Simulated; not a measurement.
# Au(100) / 5 layers LiH / Au(100): current against voltage, part 2 of 2

Aim: the current through Au(100) / 5 layers LiH / Au(100) against voltage, with the density solved under bias.

unnamed code; plane-wave DFT, PBE+D3(BJ), PAW files; relaxation of a short slab with its lowest layers held; PAW set soft_1 (the session's first sound run).

So far. Step 2 (Relaxation of a short slab): One spacing between layers goes from 2.90 Å at the start to 1.78 Å. The largest force component on a free atom ends at 0.013 eV/Å, under the tolerance of 0.03, after 18 steps.

### Step 3. Under bias

Bulk layers are now laid under and over the relaxed middle, so that the leads repeat exactly. The density is solved on a 7×7 mesh with one point along the slab's normal, since vacuum closes the cell; the transmission takes a finer 18×18 mesh, because tunnelling weighs small parts of the zone. The current is taken at 300 K, and the energy step of 0.036 eV resolves that Fermi function; the density is filled with the wider smearing of 0.1 eV, which the coarser mesh needs. The outer part of each lead acts as a reservoir.

This step: plane-wave DFT, PBE, PAW files; density and current solved under bias between two reservoirs (Landauer), middle relaxed in a short slab, bulk layers laid on; PAW set soft_1.

System of this step: Au(100) / 5 layers LiH / Au(100). The cell holds 35 atoms: 25 Au, 5 H and 5 Li. Cell: a = 2.884 Å, b = 2.884 Å, c = 72.385 Å, α = 90.0°, β = 90.0°, γ = 90.0°. It derives from LiH and Au. Regions: left lead, 13 atoms (13 Au); barrier, 10 atoms (5 H and 5 Li); right lead, 12 atoms (12 Au). Vacuum lies along c.

Contents of input.yaml:

```yaml
crystal:
  lattice:
    - [2.8837582304, 0.0, 0.0]
    - [0.0, 2.8837582304, 0.0]
    - [0.0, 0.0, 72.3853583124]
  atoms:
    - { symbol: Au, position: [0.0, 0.0, 0.0967046398] }
    - { symbol: Au, position: [0.5, 0.5, 0.1248750467] }
    - { symbol: Au, position: [0.0, 0.0, 0.1530454536] }
    - { symbol: Au, position: [0.5, 0.5, 0.1812158606] }
    - { symbol: Au, position: [0.0, 0.0, 0.2093862675] }
    - { symbol: Au, position: [0.5, 0.5, 0.2375566745] }
    - { symbol: Au, position: [0.0, 0.0, 0.2657270814] }
    - { symbol: Au, position: [0.5, 0.5, 0.2938974883] }
    - { symbol: Au, position: [0.0, 0.0, 0.3220678953] }
    - { symbol: Au, position: [0.5, 0.5, 0.3502383022] }
    - { symbol: Au, position: [0.0, 0.0, 0.3784087091] }
    - { symbol: Au, position: [0.5, 0.5, 0.40715372] }
    - { symbol: Au, position: [0.0, 0.0, 0.435923087] }
    - { symbol: H, position: [0.0, 0.0, 0.4615389302] }
    - { symbol: Li, position: [0.5, 0.5, 0.4605761157] }
    - { symbol: H, position: [0.5, 0.5, 0.48761201] }
    - { symbol: Li, position: [0.0, 0.0, 0.488115972] }
    - { symbol: H, position: [0.0, 0.0, 0.514389929] }
    - { symbol: Li, position: [0.5, 0.5, 0.5143637651] }
    - { symbol: H, position: [0.5, 0.5, 0.5410986444] }
    - { symbol: Li, position: [0.0, 0.0, 0.5406365307] }
    - { symbol: H, position: [0.0, 0.0, 0.5671887935] }
    - { symbol: Li, position: [0.5, 0.5, 0.5681223891] }
    - { symbol: Au, position: [0.0, 0.0, 0.5928216844] }
    - { symbol: Au, position: [0.5, 0.5, 0.6215912909] }
    - { symbol: Au, position: [0.0, 0.0, 0.6497616978] }
    - { symbol: Au, position: [0.5, 0.5, 0.6779321047] }
    - { symbol: Au, position: [0.0, 0.0, 0.7061025117] }
    - { symbol: Au, position: [0.5, 0.5, 0.7342729186] }
    - { symbol: Au, position: [0.0, 0.0, 0.7624433255] }
    - { symbol: Au, position: [0.5, 0.5, 0.7906137325] }
    - { symbol: Au, position: [0.0, 0.0, 0.8187841394] }
    - { symbol: Au, position: [0.5, 0.5, 0.8469545464] }
    - { symbol: Au, position: [0.0, 0.0, 0.8751249533] }
    - { symbol: Au, position: [0.5, 0.5, 0.9032953602] }
kpoints:
  mp_grid: { grid: [7, 7, 1] }
hamiltonian:
  xc: pbe
  pseudopotentials: { kind: paw, paw: { folder: soft_1 } }
scf:
  occupations: { method: fermi_dirac, width: 0.1 }
  max_iter: 80
output:
  current_voltage:
    leads: [[4, 6], [29, 31]]
    bias: [0.25, 0.5, 1.0]
    kmesh: [18, 18]
    de: 0.036
    electrode_ends: [12, 23]
  write_potential: true
  write_density: true
  volumetric_format: npy
  elf: true
```

Command:

```
> dft run input.yaml --threads 4 --pin off --max-ram 15360MiB --backend cpu --events-out ev --progress --plain --runs-dir out
```

Numbers of over 12 decimals in the logs are rounded to 6 here.

The log of the run:

```text
[...]
Crystal: 35 atoms, lattice volume = 601.961 Å³
Basis set: ecut = 420 eV, 11733 PW (Γ)
Bands: 297, of which v1, the nominal top of the filled ones, is band 248 counted from 1 (247 counted from 0)
Symmetry: 8 space group operations
[...]
k-points: 10 of 49
[...]
SCF iter   1: F=—  HF=-329904.519541 eV  |F-HF|=—  |Δ(HF+E_count)|=         —  Δρ=8.05e-2  dr2=1.97e3  ethr=3.10e-3  ⟨swp⟩=6.7  Hψ=11599  notcnv=0  defer=122
[...]
SCF iter  13: F=-329885.967336 eV  HF=-329885.967336 eV  |F-HF|=1.11e-8  |Δ(HF+E_count)|=   5.87e-8  Δρ=1.59e-6  dr2=2.59e-8  ethr=2.02e-11  ⟨swp⟩=15.9  Hψ=14248  notcnv=0
SCF 1 converged in 13 iterations: F = -329885.967336 eV  dr2 = 2.59e-8
[...]
bias +0 V, iteration  1: dr2 1.17e-1 eV, mean Fermi level 14.1402 eV
bias +0 V, iteration  2: dr2 1.17e-2 eV, mean Fermi level 14.1329 eV
bias +0 V, iteration  3: dr2 4.39e-4 eV, mean Fermi level 14.1372 eV
bias +0 V, iteration  4: dr2 3.24e-5 eV, mean Fermi level 14.1378 eV
bias +0 V, iteration  5: dr2 3.19e-6 eV, mean Fermi level 14.1382 eV
bias +0 V, iteration  6: dr2 7.11e-8 eV, mean Fermi level 14.1382 eV
bias +0.25 V, iteration  1: dr2 1.32e1 eV, mean Fermi level 14.1372 eV
bias +0.25 V, iteration  2: dr2 1.55e0 eV, mean Fermi level 14.1354 eV
bias +0.25 V, iteration  3: dr2 4.08e-3 eV, mean Fermi level 14.1349 eV
bias +0.25 V, iteration  4: dr2 3.76e-5 eV, mean Fermi level 14.1350 eV
bias +0.25 V, iteration  5: dr2 3.48e-6 eV, mean Fermi level 14.1350 eV
bias +0.25 V, iteration  6: dr2 8.30e-7 eV, mean Fermi level 14.1351 eV
bias +0.25 V, iteration  7: dr2 6.97e-8 eV, mean Fermi level 14.1351 eV
bias +0.5 V, iteration  1: dr2 5.89e-5 eV, mean Fermi level 14.1319 eV
bias +0.5 V, iteration  2: dr2 6.92e-6 eV, mean Fermi level 14.1317 eV
bias +0.5 V, iteration  3: dr2 1.53e-6 eV, mean Fermi level 14.1317 eV
bias +0.5 V, iteration  4: dr2 6.08e-8 eV, mean Fermi level 14.1317 eV
bias +1 V, iteration  1: dr2 2.47e-4 eV, mean Fermi level 14.1248 eV
bias +1 V, iteration  2: dr2 3.12e-5 eV, mean Fermi level 14.1242 eV
bias +1 V, iteration  3: dr2 8.80e-7 eV, mean Fermi level 14.1240 eV
bias +1 V, iteration  4: dr2 1.75e-7 eV, mean Fermi level 14.1240 eV
bias +1 V, iteration  5: dr2 6.53e-9 eV, mean Fermi level 14.1239 eV
transmission: 259 of 2585 steps passed
transmission: 517 of 2585 steps passed
[...]
transmission: 2750 of 2750 steps passed
WARN: The output density's exchange-correlation potential varies sharply where the density is thin. Do not read a vacuum level from v_tot or v_xc, or from such a field of the output density. On a cell that repeats whose density bears no net charge and no dipole along the vacuum's axis use v_es (v_loc + v_h of the components); under efield.dipole_correction with no amplitude use v_es + v_field, which holds any externa [...]
SCF converged after 13 iterations
Free energy (F): -329885.967336 eV
[...]
Internal energy: -329885.775049 eV  (E = F + TS)
E sigma→0 (E₀):  -329885.871192 eV
Entropy (-TS):   -0.192287 eV (-5.494 meV/atom)
Fermi energy:    14.128216 eV
[...]
--- Band table (eV; the first three rows and the last of 10) ---
  k-point 0: bands = [... 244 lower, 12.3097, 12.3097, 12.3457, 12.3457, 12.3726, 12.3794, 12.4749, 12.4749, ... 45 higher]
  k-point 1: bands = [... 244 lower, 12.2613, 12.2880, 12.3167, 12.3299, 12.4644, 12.4729, 12.5718, 12.8329, ... 45 higher]
  k-point 2: bands = [... 244 lower, 12.2314, 12.3612, 12.3692, 12.4322, 12.8225, 13.1926, 13.7234, 14.0783, ... 45 higher]
  k-point 9: bands = [... 244 lower, 15.9248, 16.0128, 16.0666, 16.2746, 16.4255, 16.4276, 16.6262, 16.7685, ... 45 higher]
--- Current–voltage curve ---
  leads      : [4, 6] from 7.00 to 27.39 and [29, 31] from 44.99 to 65.39 Å, reservoirs outside 19.98 and 52.41
  electrodes : end at 31.55 and 42.91 Å
  density    : 325 bands, filled at a thermal energy of 1.000e-1 eV; current at 300 K
  bias (V)   current (A)   every other point   every other energy   edges, levels   drop (V)   electrons moved   misfit (meV)   iterations
        +0      0.0000e0            0.0000e0             0.0000e0        0.0000e0     +0.000            0.00e0           72.8   6
     +0.25     6.2385e-7           6.2337e-7            6.2387e-7      3.2756e-15     +0.243           2.06e-3           73.3   7
      +0.5     1.2480e-6           1.2467e-6            1.2480e-6      1.4258e-13     +0.486           4.13e-3           73.8   4
        +1     2.4887e-6           2.4744e-6            2.4887e-6      1.1251e-13     +0.973           8.23e-3           74.2   5
  At 0 V the conductance is 2.4952e-6 S, 3.0005e13 S/m².
```

Wall time 7.5 min (4 threads of Intel Xeon 6975P-C (Granite Rapids), shared host); peak memory 4.9 GiB; 25 min of CPU time.

Reading the cycles: dr2 is the Hartree energy of the density residual (eV), the measure of convergence; HF is the Harris–Foulkes estimate of the energy, which meets the free energy F at convergence.

This step gave:

| Item | Value |
| --- | --- |
| free energy | -329885.9673 eV |
| energy at zero smearing | -329885.8712 eV |
| Fermi energy | 14.13 eV |
| conductance at 0 V | 3.00e13 S/m² |
| conductance at 0 V per cell | 0.03220 G₀ |
| current at 0.25 V | 6.24e-7 A |
| voltage drop at 0.25 V | 0.2428 V |
| current at 0.5 V | 1.25e-6 A |
| voltage drop at 0.5 V | 0.4863 V |
| current at 1 V | 2.49e-6 A |
| voltage drop at 1 V | 0.9732 V |
| cell area | 8.316 Å² |
| I/V at the lowest positive bias, per cell | 0.03221 G₀ |

Cell area 8.316 Å². The current through one cell, I by bias:

| bias (V) | current through one cell, I (μA) |
| --- | --- |
| 0.000 | 0 |
| 0.250 | 0.624 |
| 0.500 | 1.25 |
| 1.000 | 2.49 |

Curves for up to five of the biases; the window between the two Fermi levels is ±V/2. Table of transmission per spin, zone mean by energy, zero at the mean Fermi level; read off at these points:

```csv
energy (eV),0 V,0.25 V,0.5 V,1 V
-0.792,-,-,-,0.0226
-0.684,-,-,-,0.0234
-0.576,-,-,-,0.0246
-0.468,-,-,0.0260,0.0256
-0.324,-,0.0277,0.0276,0.0272
-0.216,0.0291,0.0291,0.0290,0.0282
-0.108,0.0306,0.0305,0.0304,0.0299
0.000,0.0322,0.0321,0.0320,0.0315
0.108,0.0340,0.0340,0.0338,0.0333
0.216,0.0360,0.0360,0.0358,0.0353
0.324,-,0.0382,0.0381,0.0374
0.468,-,-,0.0415,0.0403
0.576,-,-,-,0.0430
0.684,-,-,-,0.0458
0.792,-,-,-,0.0474
```

Open channels of the leads at 0 V, zone mean against energy, zero at the Fermi level:

```csv
energy (eV),channels left,channels right
-0.288,0.892,0.892
-0.252,0.892,0.892
-0.216,0.892,0.904
-0.180,0.904,0.904
-0.144,0.917,0.917
-0.108,0.917,0.929
-0.072,0.929,0.929
-0.036,0.929,0.929
0.000,0.941,0.941
0.036,0.966,0.966
0.072,0.966,0.966
0.108,0.966,0.966
0.144,0.966,0.966
0.180,0.978,0.978
0.216,0.991,0.991
0.252,0.978,0.978
0.288,0.966,0.966
```

Table of Hartree potential energy less that at 0 V, planar mean by z:

```
z (Å)  0.25 V (eV)  0.5 V (eV)  1 V (eV)
  2.5       0.0513       0.102     0.204
  5.0        0.106       0.212     0.424
  7.5        0.120       0.241     0.481
 10.0        0.121       0.241     0.481
 12.5        0.120       0.239     0.478
 15.0        0.119       0.239     0.476
 17.5        0.118       0.237     0.473
 20.0        0.118       0.236     0.472
 22.5        0.119       0.238     0.475
 25.0        0.119       0.238     0.475
 27.5        0.119       0.239     0.475
 30.0        0.117       0.234     0.467
 32.5        0.112       0.224     0.449
 35.0       0.0622       0.126     0.259
 37.5     -0.00851     -0.0154   -0.0207
 40.0      -0.0845      -0.168    -0.328
 42.5       -0.122      -0.244    -0.486
 45.0       -0.125      -0.250    -0.500
 47.5       -0.125      -0.251    -0.504
 50.0       -0.125      -0.250    -0.501
 52.5       -0.124      -0.248    -0.498
 55.0       -0.124      -0.248    -0.498
 57.5       -0.126      -0.252    -0.506
 60.0       -0.128      -0.256    -0.513
 62.5       -0.127      -0.255    -0.511
 65.0       -0.127      -0.254    -0.509
 67.5       -0.114      -0.226    -0.453
 70.0      -0.0600      -0.120    -0.239
```

ELF in the ca plane at fractional y = 0.000, with atoms of Au and H and Li within 0.2 Å of it. It is the smooth field of the valence electrons, not physical close to the nuclei.

Ten even steps from '0' (0.31 × 1e-1) to '9' (9.99 × 1e-1), each cell a mean:
```
01124565421001235664259993067128999713840599
11123444311111124443248972000017999500000389
11112232211111112332224421000002564200000134
11111111111111111222111100000000111000000001
11111222111111112222212210000001232100000012
11112343211111123443236751000015887400000267
11124554321111234554259983034018999711420599
00134675421001245764269994189329999815970599
```
Columns run along c (16.0 Å, from fractional 0.35 to 0.57 of the cell), rows up along a (2.9 Å). Atoms in or near the plane, at fractional coordinates: Au at (0.38, 0.00), Au at (0.44, 0.00), H at (0.46, 0.00), Li at (0.49, 0.00), H at (0.51, 0.00), Li at (0.54, 0.00), H at (0.57, 0.00).

Electrostatic potential energy in the ca plane at fractional y = 0.000, with atoms of Au and H and Li within 0.2 Å of it. With pseudopotentials it is smooth inside the atoms' cores, unlike the true potential.

Ten even steps from '0' (-34 eV) to '9' (17 eV), each cell a mean:
```
89999830003899999510016855897425897579852379
99999962126999999741148999998767999999986789
99999987678999999987789999999999999999999999
99999999999999999999999999999999999999999999
99999998889999999998899999999999999999999999
99999975357999999864468999999888999999988899
99999841014899999620027887998546898789964579
89999820002899999500005833897314896259841269
```
Columns run along c (16.0 Å, from fractional 0.34 to 0.56 of the cell; values clipped at the 3rd and 97th percentile), rows up along a (2.9 Å). Atoms in or near the plane, at fractional coordinates: Au at (0.38, 0.00), Au at (0.44, 0.00), H at (0.46, 0.00), Li at (0.49, 0.00), H at (0.51, 0.00), Li at (0.54, 0.00).

Valence density in the ca plane at fractional y = 0.000, with atoms of Au and H and Li within 0.2 Å of it. It is the smooth field of the valence electrons, not physical close to the nuclei.

Ten steps, logarithmic in the rise over the least value, from '0' (0 e/Å³) to '9' (14 e/Å³), each cell a mean:
```
10377212342116750124335899741100147998521001
10022001221001210012223677521111135776311111
00000000000000000000112344311111123443211111
00000000000000000000001222111121111222111221
00000000000000000000011232211121112332111211
00000000111000000011113565421111124664211111
10255101332104530123324788631101136887421111
20488312453127861135436899741000148998521001
```
Columns run along c (16.0 Å, from fractional 0.47 to 0.69 of the cell), rows up along a (2.9 Å). Atoms in or near the plane, at fractional coordinates: Li at (0.49, 0.00), H at (0.51, 0.00), Li at (0.54, 0.00), H at (0.57, 0.00), Au at (0.59, 0.00), Au at (0.65, 0.00).

The biased cycles converged, and the potential of a lead differs from one period to the next by at most 74 meV, more than the few hundredths of an eV wanted.

By hand: at 1 V the transmission averages 0.0321 per spin between −V/2 and V/2, so I ≈ G0 T V = 7.748×10⁻⁵ S × 0.0321 × 1 V = 2.5e-6 A, against 2.5e-6 A from the program's sum.

### Step 4. Slope of the curve

This step: plane-wave DFT, PBE, PAW files; density and current solved under bias between two reservoirs (Landauer), differences of the sweep; PAW set soft_1.

The dI/dV by differences by bias:

```
bias (V)  dI/dV by differences (G0 a cell)
   0.125                            0.0322
   0.375                            0.0322
   0.750                            0.0320
```

### Step 5. Summary of results

```
conductance at 0 V        : 3.0e13 S/m²
current density at 0.25 V : 7.50e12 A/m²
current density at 0.5 V  : 1.50e13 A/m²
current density at 1 V    : 2.99e13 A/m²
voltage drop at 1 V       : 0.973 V
```

What this shows: The junction passes 3.0e13 A/m² at 1 V and has a conductance of 3.0e13 S/m² at 0 V. With 0.032 G0 per surface cell the junction is in the tunnelling regime. 97.3 % of the bias falls between the cuts in the two leads at 1 V, the rest at the reservoirs. I/V changes by a factor of 1.00 from 0.25 to 1 V: the curve is close to ohmic. The leads' potential fails to repeat by up to 74 meV, more than the few hundredths of an eV wanted. On every other k-point the current differs by up to 0.58 % (at 1 V), a sign, though no proof, that the mesh serves. A semilocal functional makes the barrier's gap too small, which is expected to leave the current too high. Spin-orbit coupling is left out, which matters for Au. The LiH is strained by -0.12 % in plane.

[Logs are printed without paths, hosts, clocks, repeated set-up lines and the standing remarks that a program may print on its own settings, such as how far it seeks lower states.]

[Hosts, paths, dates, database ids (printed as entryN), source tags and the programs' standing remarks are cut or masked in the printed files.]
